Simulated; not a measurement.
## PtSSe/PtSSe (1T multilayer): converging the G0W0 gap

How do accuracy and time trade against each other in G0W0 on PtSSe/PtSSe (1T multilayer)?

Main program and level: unnamed code; G0W0 on LDA, plane waves, PAW; PAW set soft_1.

## (1) The starting structure

The cell holds 6 atoms: 2 Pt, 2 S and 2 Se. Cell: a = 3.621 Å, b = 3.621 Å, c = 37.500 Å, α = 90.0°, β = 90.0°, γ = 120.0°. Regions: layer 1 (PtSSe), 3 atoms (1 Pt, 1 S and 1 Se); layer 2 (PtSSe), 3 atoms (1 Pt, 1 S and 1 Se). Vacuum lies along c.

Coordinates:

```cif
data_structure
_symmetry_space_group_name_H-M 'P 1'
_symmetry_Int_Tables_number 1
_cell_length_a 3.6213
_cell_length_b 3.6213
_cell_length_c 37.5000
_cell_angle_alpha 90.000
_cell_angle_beta 90.000
_cell_angle_gamma 120.000
_cell_volume 425.88
loop_
_atom_site_label
_atom_site_type_symbol
_atom_site_fract_x
_atom_site_fract_y
_atom_site_fract_z
_atom_site_occupancy
Pt1 Pt 0.00000 0.00000 0.44013 1
S2 S 0.33333 0.66667 0.47120 1
Se3 Se 0.66667 0.33333 0.40489 1
Pt4 Pt 0.00000 0.00000 0.56355 1
S5 S 0.33333 0.66667 0.59511 1
Se6 Se 0.66667 0.33333 0.52927 1
```

The structure was relaxed with LDA. The runs that relaxed it are not among those shown. Spin-orbit coupling is left out unless a step names it. The Coulomb interaction is cut off across the vacuum.

## (2) 208 empty bands, screening to 36 eV

Now the one-shot GW correction: screening in the RPA, then the self-energy of the levels asked for. This step takes PAW set soft_1 files.

Input file input.yaml:

```yaml
crystal:
  lattice:
    - [3.6212747988, 0.0, 0.0]
    - [-1.8106373994, 3.1361159698, 0.0]
    - [0.0, 0.0, 37.5]
  atoms:
    - { symbol: Pt, position: [0.0, 0.0, 0.4401259127] }
    - { symbol: S, position: [0.3333333333, 0.6666666667, 0.4712004562] }
    - { symbol: Se, position: [0.6666666667, 0.3333333333, 0.4048897568] }
    - { symbol: Pt, position: [0.0, 0.0, 0.5635511415] }
    - { symbol: S, position: [0.3333333333, 0.6666666667, 0.5951102432] }
    - { symbol: Se, position: [0.6666666667, 0.3333333333, 0.5292651215] }
  periodic: [true, true, false]
kpoints:
  mp_grid: { grid: [6, 6, 1] }
hamiltonian:
  xc: lda
  pseudopotentials: { kind: paw, paw: { folder: soft_1 }, xc_functional: pbe }
scf:
  occupations: { method: fixed }
gw:
  n_empty_bands: 208
  ecut_chi: 36
  qp_bands: [v2, c2]
  qp_kpoints: band_edges
  screening: { model: contour_deformation }
```

On the command line:

```console
dft run input.yaml --threads 4 --pin off --max-ram 17510MiB --backend cpu --events-out ev --progress --plain --runs-dir out
```

Numbers of over 12 decimals in the logs are rounded to 6 here.

Log:

```text
Engine: dft, aarch64-unknown-linux-gnu
Pseudopotentials: kind: paw
Pseudopotential: Pt, paw, valence charge 18, recommended cutoff 420 eV (normal), soft_1/Pt.paw
Pseudopotential: S, paw, valence charge 6, recommended cutoff 420 eV (normal), soft_1/S.paw
Pseudopotential: Se, paw, valence charge 16, recommended cutoff 420 eV (normal), soft_1/Se.paw
Functional definition: SPW92
  exchange = slater_x
  correlation = pw_c
Crystal: 6 atoms, lattice volume = 425.878 Å³
Basis set: ecut = 420 eV, 8225 PW (Γ)
Bands: 48, of which v1, the nominal top of the filled ones, is band 40 counted from 1 (39 counted from 0)
Symmetry: 6 space group operations
Space group: P3m1 (ITA 156), of the structure as read, at distance tolerance 7.5e-5 Å
k-points: 7 of 36 (time reversal used)
Non-local potential: Pt, projectors of the file, l = 0: 3, l = 1: 2, l = 2: 2, l = 3: 1
Non-local potential: S, projectors of the file, l = 0: 2, l = 1: 2, l = 2: 1
Non-local potential: Se, projectors of the file, l = 0: 2, l = 1: 2, l = 2: 3, l = 3: 1
PAW form: soft (Blöchl's): semilocal exchange-correlation on the pseudo side does not see the compensation charge
PAW frozen core: Pt, regenerated for the run's functional, and the local potential with it (the file was generated under x = pbe(κ = 0.804, μ = 0.219515), c = pbe(β = 0.066725))
PAW frozen core: S, regenerated for the run's functional, and the local potential with it (the file was generated under x = pbe(κ = 0.804, μ = 0.219515), c = pbe(β = 0.066725))
PAW frozen core: Se, regenerated for the run's functional, and the local potential with it (the file was generated under x = pbe(κ = 0.804, μ = 0.219515), c = pbe(β = 0.066725))
PAW one-centre angular grid: Pt, 590 points (default); XC on 64 Gauss nodes
PAW one-centre angular grid: S, 110 points (default); XC on 64 Gauss nodes
PAW one-centre angular grid: Se, 590 points (default); XC on 64 Gauss nodes
Initial density: superposition of atomic densities (neutral atoms: chi_scale 0, normalization atom)
Initial wavefunctions: pseudopotential atomic-orbital guess
Functional: x = slater, c = lda
SCF iter   1: F=—  HF=-37002.612493 eV  |F-HF|=—  |Δ(HF+E_count)|=         —  Δρ=4.64e-2  dr2=1.09e1  ethr=3.10e-3  ⟨swp⟩=7.3  Hψ=1555  notcnv=0  defer=41
preconditioner: auto → Resta (q_TF=auto, 2.065 Å⁻¹)  ε∞=2.6  [insulator: Δε(μ)=1.215 eV  Ē_g=9.476 eV  n_scr=54 (ndim 8)  ℏωp=11.9 eV  f_vac=0.717  ε∞_Penn≈2.6  vacuum switching on, ρ_ref=6.5e-3 e/Å³]
SCF iter   2: F=—  HF=-37001.551653 eV  |F-HF|=—  |Δ(HF+E_count)|=    1.06e0  Δρ=2.64e-2  dr2=1.23e1  ethr=3.10e-3  ⟨swp⟩=4.3  Hψ=923  notcnv=0  defer=42
SCF iter   3: F=—  HF=-37000.994082 eV  |F-HF|=—  |Δ(HF+E_count)|=   5.58e-1  Δρ=1.36e-2  dr2=1.12e1  ethr=3.10e-3  ⟨swp⟩=4.9  Hψ=716  notcnv=0  defer=42
SCF iter   4: F=—  HF=-37000.480629 eV  |F-HF|=—  |Δ(HF+E_count)|=   5.13e-1  Δρ=1.00e-2  dr2=1.09e0  ethr=3.10e-3  ⟨swp⟩=2.4  Hψ=400  notcnv=0  defer=40
SCF iter   5: F=—  HF=-37000.444857 eV  |F-HF|=—  |Δ(HF+E_count)|=   3.58e-2  Δρ=3.08e-3  dr2=4.76e-1  ethr=1.37e-3  ⟨swp⟩=2.6  Hψ=479  notcnv=0  defer=42
SCF iter   6: F=—  HF=-37000.428874 eV  |F-HF|=—  |Δ(HF+E_count)|=   1.60e-2  Δρ=2.05e-3  dr2=2.68e-1  ethr=5.95e-4  ⟨swp⟩=2.0  Hψ=348  notcnv=0  defer=42
SCF iter   7: F=—  HF=-37000.419631 eV  |F-HF|=—  |Δ(HF+E_count)|=   9.24e-3  Δρ=1.31e-3  dr2=8.57e-2  ethr=3.35e-4  ⟨swp⟩=1.6  Hψ=312  notcnv=0  defer=42
SCF iter   8: F=—  HF=-37000.416941 eV  |F-HF|=—  |Δ(HF+E_count)|=   2.69e-3  Δρ=5.71e-4  dr2=1.14e-2  ethr=1.07e-4  ⟨swp⟩=2.3  Hψ=390  notcnv=0  defer=42
SCF iter   9: F=—  HF=-37000.417351 eV  |F-HF|=—  |Δ(HF+E_count)|=   4.10e-4  Δρ=3.63e-4  dr2=3.89e-3  ethr=1.42e-5  ⟨swp⟩=3.9  Hψ=669  notcnv=0  defer=42
SCF iter  10: F=—  HF=-37000.416936 eV  |F-HF|=—  |Δ(HF+E_count)|=   4.14e-4  Δρ=1.19e-4  dr2=3.28e-4  ethr=4.87e-6  ⟨swp⟩=2.4  Hψ=470  notcnv=0  defer=42
SCF iter  11: F=—  HF=-37000.416935 eV  |F-HF|=—  |Δ(HF+E_count)|=   1.02e-6  Δρ=7.63e-5  dr2=4.17e-5  ethr=4.10e-7  ⟨swp⟩=3.3  Hψ=697  notcnv=0  defer=42
SCF iter  12: F=—  HF=-37000.416929 eV  |F-HF|=—  |Δ(HF+E_count)|=   6.19e-6  Δρ=4.19e-5  dr2=2.15e-5  ethr=5.21e-8  ⟨swp⟩=3.0  Hψ=590  notcnv=0  defer=42
SCF iter  13: F=—  HF=-37000.416925 eV  |F-HF|=—  |Δ(HF+E_count)|=   4.69e-6  Δρ=1.80e-5  dr2=8.69e-6  ethr=2.68e-8  ⟨swp⟩=3.3  Hψ=623  notcnv=0  defer=42
SCF iter  14: F=—  HF=-37000.416924 eV  |F-HF|=—  |Δ(HF+E_count)|=   6.55e-7  Δρ=4.07e-6  dr2=1.93e-7  ethr=1.09e-8  ⟨swp⟩=2.6  Hψ=402  notcnv=0  defer=42
SCF iter  15: F=-37000.416924 eV  HF=-37000.416924 eV  |F-HF|=2.32e-8  |Δ(HF+E_count)|=   1.06e-8  Δρ=1.97e-6  dr2=2.99e-8  ethr=1.25e-10  ⟨swp⟩=25.3  Hψ=2107  notcnv=0
SCF 1 converged in 15 iterations: F = -37000.416924 eV  dr2 = 2.99e-8
  greatest PAW one-centre occupation: 1.000 electrons in one spin orbital (limit 2), on the Se atom at site 5 (counted from 0), in its partial waves of l = 2
NSCF: frozen V_eff on 7 k-points
G₀W₀ screening: q 1/7
[... further progress lines ...]
SCF converged after 15 iterations
Free energy (F): -37000.416924 eV
Harris-Foulkes:  -37000.416924 eV  (|F-HF|=2.32e-8)
Internal energy: -37000.416924 eV  (E = F + TS)
E sigma→0 (E₀):  -37000.416924 eV
Fermi energy:    -5.516073 eV
--- Per-component energies (eV) ---
  E_band       = -2698.746395
  E_kinetic    = 1629.303910
  E_local      = -339729.384899  (includes V_loc(G=0)·N_el)
  E_nonlocal   = -207.230172
  E_hartree    = 168778.993385
  E_xc         = -809.041241
  E_vxc        = -890.686310  (∫ρ·V_xc dr)
  E_paw        = -23659.664353  (= ΣΔE_a)
  E_vpaw       = -1058.754497  (= ΣTr[D̂ρ^β])
  E_aug_tail   = 0.001494  (compensation charges beyond the density's cutoff)
  E_ewald      = 156990.936021
  E_core_change = 5.668931  (= ΣΔE_core)
  E_smearing   = -0.000000  (= −TS)
  E_closure    = -0.000000  (closes the sum)
  Σ components = -37000.416924   (vs F -37000.416924, Δ=0.00e0)
--- Band table (eV; the first three rows and the last of 7) ---
  k-point 0: bands = [... 36 lower, -6.8345, -6.3080, -6.3080, -5.5161, -3.5455, -3.5455, -2.7861, -2.7861, ... 4 higher]
  k-point 1: bands = [... 36 lower, -6.8348, -6.2955, -6.1615, -5.6255, -4.3331, -3.9427, -3.9054, -3.0628, ... 4 higher]
  k-point 2: bands = [... 36 lower, -7.4081, -7.1583, -7.0111, -6.1702, -4.7150, -4.0256, -3.6494, -3.0593, ... 4 higher]
  k-point 6: bands = [... 36 lower, -7.6012, -7.4746, -7.1339, -6.7515, -5.0168, -4.4735, -3.6067, -3.2847, ... 4 higher]
  ° read free of the cell's end (the report's vacuum.weakly_bound_levels)
--- G₀W₀: contour deformation, 8 samples at zero and on the imaginary axis and 2 off it, 36 q-points, 208 empty bands' worth ---
  eigenvalues of the whole cell's RPA ε∞ on this k-mesh (on a slab, of 1 + 4πα/V) = 1.2378, 6.5148, 6.5148; static W/v taken at q = 0 is 0.336392
  gw.qp_kpoints: band_edges: 6 of 7 stored k-points solved, in 1 pass; an edge of the gap read off the rows below is read off those points alone
    valence top: of the k-points left out ik 3 came nearest to being solved in a further pass, in band 40 (counted from 1, as in the quasiparticle table): it holds the edge there only if its correction is more favourable than any solved in that band by at least 1.382 eV; those differ by 0.200 eV
    conduction bottom: of the k-points left out ik 3 came nearest to being solved in a further pass, in band 41 (counted from 1, as in the quasiparticle table): it holds the edge there only if its correction is more favourable than any solved in that band by at least 0.939 eV; those differ by 0.065 eV
    ik  band        ε_KS         Σx   Σc(E_QP)       V_xc       Z   E_QP_lin       E_QP  E_QP is
     0    39     -6.3080   -18.1504     1.8471   -16.6973  0.7227    -5.9189    -5.9140  root
     0    40     -5.5161   -16.9465     0.9518   -16.4438  0.7326    -5.0716    -5.0669  root
     0    41     -3.5455   -17.0888    -2.5613   -20.6334  0.7112    -2.5213    -2.5621  root
     0    42     -3.5455   -17.0888    -2.5613   -20.6334  0.7112    -2.5213    -2.5621  root
     1    39     -6.1615   -20.2106     2.4391   -18.0527  0.7072    -5.8836    -5.8803  root
     1    40     -5.6255   -19.8812     1.4619   -18.8915  0.7311    -5.1586    -5.1533  root
     1    41     -4.3331   -16.7522    -2.2894   -19.9595  0.7287    -3.3724    -3.4152  root
     1    42     -3.9427   -16.4992    -2.5625   -20.0285  0.7172    -2.9303    -2.9758  root
     2    39     -7.0111   -22.0419     2.8798   -19.4926  0.7103    -6.6847    -6.6806  root
     2    40     -6.1702   -19.4331     2.0381   -17.7388  0.7179    -5.8303    -5.8264  root
     2    41     -4.7150   -17.4965    -2.4453   -20.8991  0.7288    -3.7073    -3.7576  root
     2    42     -4.0256   -16.5732    -2.6905   -20.2358  0.7136    -3.0081    -3.0535  root
     4    39     -6.4576   -21.9952     2.7381   -19.5786  0.7072    -6.1401    -6.1362  root
     4    40     -5.9715   -20.2428     2.0310   -18.6003  0.7235    -5.5872    -5.5830  root
     4    41     -4.7077   -16.6402    -2.5155   -20.1171  0.7306    -3.6966    -3.7464  root
     4    42     -4.3927   -16.4112    -2.6095   -19.9608  0.7256    -3.4051    -3.4526  root
     5    39     -7.0698   -23.1558     3.2329   -20.2106  0.6966    -6.7858    -6.7822  root
     5    40     -6.4579   -22.1134     2.7034   -19.7480  0.7141    -6.1242    -6.1200  root
     5    41     -4.6299   -17.1106    -2.6062   -20.6692  0.7261    -3.6273    -3.6774  root
     5    42     -4.1661   -16.8526    -2.9200   -20.7589  0.7133    -3.1316    -3.1798  root
     6    39     -7.1339   -24.3242     3.3775   -21.2573  0.7066    -6.8267    -6.8233  root
     6    40     -6.7515   -24.6134     3.5467   -21.3385  0.6940    -6.4831    -6.4796  root
     6    41     -5.0168   -16.9132    -2.6092   -20.4588  0.7287    -4.0378    -4.0803  root
     6    42     -4.4735   -17.3806    -2.7370   -21.1223  0.7254    -3.4122    -3.4688  root
```

The job ended after 2 min (4 threads of Arm Neoverse V2, shared host; peak memory 2.5 GiB; 7.8 min of CPU time).

Reading the cycles: dr2 is the Hartree energy of the density residual (eV), the measure of convergence; HF is the Harris–Foulkes estimate of the energy, which meets the free energy F at convergence.

Numbers from this step:

- bands summed: 248
- plane waves in the screening matrix: 199
- q-points in the mesh: 36
- G0W0 gap on the mesh: 0.9866 eV
- k of the valence top: 0, 0, 0
- k of the conduction bottom: 0.3333, 0.3333, 0
- starting gap on the mesh: 0.4993 eV
- Z at the valence top: 0.7326
- Z at the conduction bottom: 0.7287
- least direct G0W0 gap on the computed points: 1.738 eV

The gap on the mesh goes from 0.50 eV to 0.99 eV, a correction of +0.49 eV. Between the two edge states, bare exchange in place of the xc potential would open the gap by 4.05 eV, and correlation takes back 3.56 eV.

## (3) 506 empty bands, screening to 65 eV

Bands and screening cutoff are moved together, since each hides the error of the other.

input.yaml: that of step 2 with these lines changed.

```diff
@@ -20,5 +20,6 @@
   occupations: { method: fixed }
+  convergence: { dr2_threshold: 1.0e-10 }
 gw:
-  n_empty_bands: 208
-  ecut_chi: 36
+  n_empty_bands: 506
+  ecut_chi: 65.0
   qp_bands: [v2, c2]
```

Log:

```text
[...]
Crystal: 6 atoms, lattice volume = 425.878 Å³
Basis set: ecut = 420 eV, 8225 PW (Γ)
Bands: 48, of which v1, the nominal top of the filled ones, is band 40 counted from 1 (39 counted from 0)
[... 1 set-up line as in the run before ...]
[...]
k-points: 7 of 36 (time reversal used)
[...]
SCF iter   1: F=—  HF=-37002.612493 eV  |F-HF|=—  |Δ(HF+E_count)|=         —  Δρ=4.64e-2  dr2=1.09e1  ethr=3.10e-3  ⟨swp⟩=7.3  Hψ=1555  notcnv=0  defer=41
[...]
SCF iter  18: F=-37000.416924 eV  HF=-37000.416924 eV  |F-HF|=6.40e-10  |Δ(HF+E_count)|=  2.47e-10  Δρ=1.09e-7  dr2=7.38e-11  ethr=1.00e-12  ⟨swp⟩=23.7  Hψ=2484  notcnv=0
SCF 1 converged in 18 iterations: F = -37000.416924 eV  dr2 = 7.38e-11
[...]
NSCF: frozen V_eff on 7 k-points
G₀W₀ screening: q 1/7
[... further progress lines ...]
SCF converged after 18 iterations
Free energy (F): -37000.416924 eV
[...]
Internal energy: -37000.416924 eV  (E = F + TS)
E sigma→0 (E₀):  -37000.416924 eV
Fermi energy:    -5.516035 eV
[...]
--- Band table (eV; the first three rows and the last of 7) ---
  k-point 0: bands = [... 36 lower, -6.8344, -6.3080, -6.3080, -5.5160, -3.5454, -3.5454, -2.7861, -2.7861, ... 4 higher]
  k-point 1: bands = [... 36 lower, -6.8347, -6.2955, -6.1614, -5.6254, -4.3330, -3.9426, -3.9053, -3.0627, ... 4 higher]
  k-point 2: bands = [... 36 lower, -7.4081, -7.1583, -7.0110, -6.1701, -4.7149, -4.0255, -3.6494, -3.0593, ... 4 higher]
  k-point 6: bands = [... 36 lower, -7.6011, -7.4745, -7.1339, -6.7514, -5.0167, -4.4734, -3.6066, -3.2846, ... 4 higher]
  ° read free of the cell's end (the report's vacuum.weakly_bound_levels)
[...]
bands read: the sum over 546 bands ends inside a degenerate multiplet in 1 slot, whose members it reads at an even weight; the widest, k=0: bands 546 to 547 (counted from 1) at 1/2 each
[...]
0    39     -6.3080   -18.1504     1.5311   -16.6973  0.7167    -6.2302    -6.2300  root
     0    40     -5.5160   -16.9465     0.6650   -16.4438  0.7247    -5.3544    -5.3538  root
     0    41     -3.5454   -17.0888    -2.8323   -20.6334  0.7040    -2.8144    -2.8330  root
     0    42     -3.5454   -17.0888    -2.8323   -20.6334  0.7040    -2.8144    -2.8330  root
     1    39     -6.1614   -20.2106     2.1816   -18.0527  0.7007    -6.1377    -6.1377  root
     1    40     -5.6254   -19.8812     1.1765   -18.8914  0.7244    -5.4395    -5.4386  root
     1    41     -4.3330   -16.7522    -2.5445   -19.9596  0.7220    -3.6504    -3.6702  root
     1    42     -3.9426   -16.4992    -2.8281   -20.0285  0.7102    -3.2198    -3.2413  root
[...]
6    39     -7.1339   -24.3241     3.1262   -21.2572  0.7011    -7.0746    -7.0744  root
     6    40     -6.7514   -24.6133     3.3051   -21.3385  0.6881    -6.7212    -6.7211  root
     6    41     -5.0167   -16.9132    -2.8407   -20.4589  0.7228    -4.2910    -4.3118  root
     6    42     -4.4734   -17.3805    -2.9820   -21.1222  0.7192    -3.6846    -3.7136  root
```

Run time: 11 min. Hardware: 4 threads; peak memory 6.1 GiB.

Numbers from this step:

| Item | Value |
| --- | --- |
| bands summed | 546 |
| plane waves in the screening matrix | 535 |
| q-points in the mesh | 36 |
| G0W0 gap on the mesh | 1.042 eV |
| k of the valence top | 0, 0, 0 |
| k of the conduction bottom | 0.3333, 0.3333, 0 |
| starting gap on the mesh | 0.4993 eV |
| Z at the valence top | 0.7247 |
| Z at the conduction bottom | 0.7228 |
| least direct G0W0 gap on the computed points | 1.768 eV |

Against the run with 6×6×1 mesh, 208 empty bands, screening to 36 eV, PAW set soft_1 files, the gap moves by +0.06 eV.

## (4) The runs together

Times are wall times on 4 threads of Arm Neoverse V2, shared host, good to a factor of about two.

| mesh | files | frequency | bands summed | cutoff (eV) | start (eV) | G0W0 (eV) | time | host memory (GiB) |
| --- | --- | --- | --- | --- | --- | --- | --- | --- |
| 6×6×1 | PAW set soft_1 | contour deformation | 248 | 36 | 0.499 | 0.987 | 2 min | 2.5 |
| 6×6×1 | PAW set soft_1 | contour deformation | 546 | 65 | 0.499 | 1.042 | 11 min | 6.1 |

The parts of the quasiparticle energy at the two band edges (eV; QP = start + Σx + Σc − Vxc):

| run | edge | start | Σx | Σc | Vxc | Z | QP |
| --- | --- | --- | --- | --- | --- | --- | --- |
| 248 bands | valence top | -5.52 | -16.95 | 0.95 | -16.44 | 0.73 | -5.07 |
| 248 bands | conduction bottom | -5.02 | -16.91 | -2.61 | -20.46 | 0.73 | -4.08 |
| 546 bands | valence top | -5.52 | -16.95 | 0.67 | -16.44 | 0.72 | -5.35 |
| 546 bands | conduction bottom | -5.02 | -16.91 | -2.84 | -20.46 | 0.72 | -4.31 |

## (5) What came out

```json
{
 "248 bands, 36 eV": "0.987 eV",
 "546 bands, 65 eV": "1.042 eV",
 "estimated limit in bands and cutoff": "1.09 eV",
 "mesh and start": "6×6×1, LDA"
}
```

**Reading.** A line in one over the bands through the two rungs gives 1.09 eV, +0.05 eV from the top rung; with two points alone it is an unchecked estimate. The rungs stand 0.10 eV (248 bands) and 0.05 eV (546 bands) from it. From 248 to 546 bands the gap moves by +0.06 eV while the time grows 5.2-fold. Σc changes by −0.29 eV at the valence top and −0.23 eV at the conduction bottom, so the levels themselves move more than the gap between them. The 6×6×1 mesh misses a band edge: over a band path and its finer mesh (run apart) the LDA gap is 0.24 eV, so the G0W0 gap over the zone may lie about 0.26 eV below its value on the mesh. The mesh in the plane is coarse for a sheet; gap and any exciton binding can still move on denser ones. The runs have no spin polarisation. For a closed low-spin shell that is the natural state; where a d or f shell is open it is a constraint, and the gap is then not the crystal's own. With d states at the gap, one-shot GW leans hard on its start. The many-body steps are scalar-relativistic: spin-orbit coupling is not in them.

[Paths, hosts, dates, memory and timing lines, banners, echoed tables and standing remarks are left out of the program output.]

[Logs are printed without paths, hosts, clocks, repeated set-up lines and the standing remarks that a program may print on its own settings, such as how far it seeks lower states.]

[Runs of the session that timed out or met a known fault of the program may be left out.]

[Cells called generated may have been cut or substituted from an entry of the Crystallography Open Database or the Materials Project.]

[Hosts, paths, dates, database ids (printed as entryN), source tags and the programs' standing remarks are cut or masked in the printed files.]
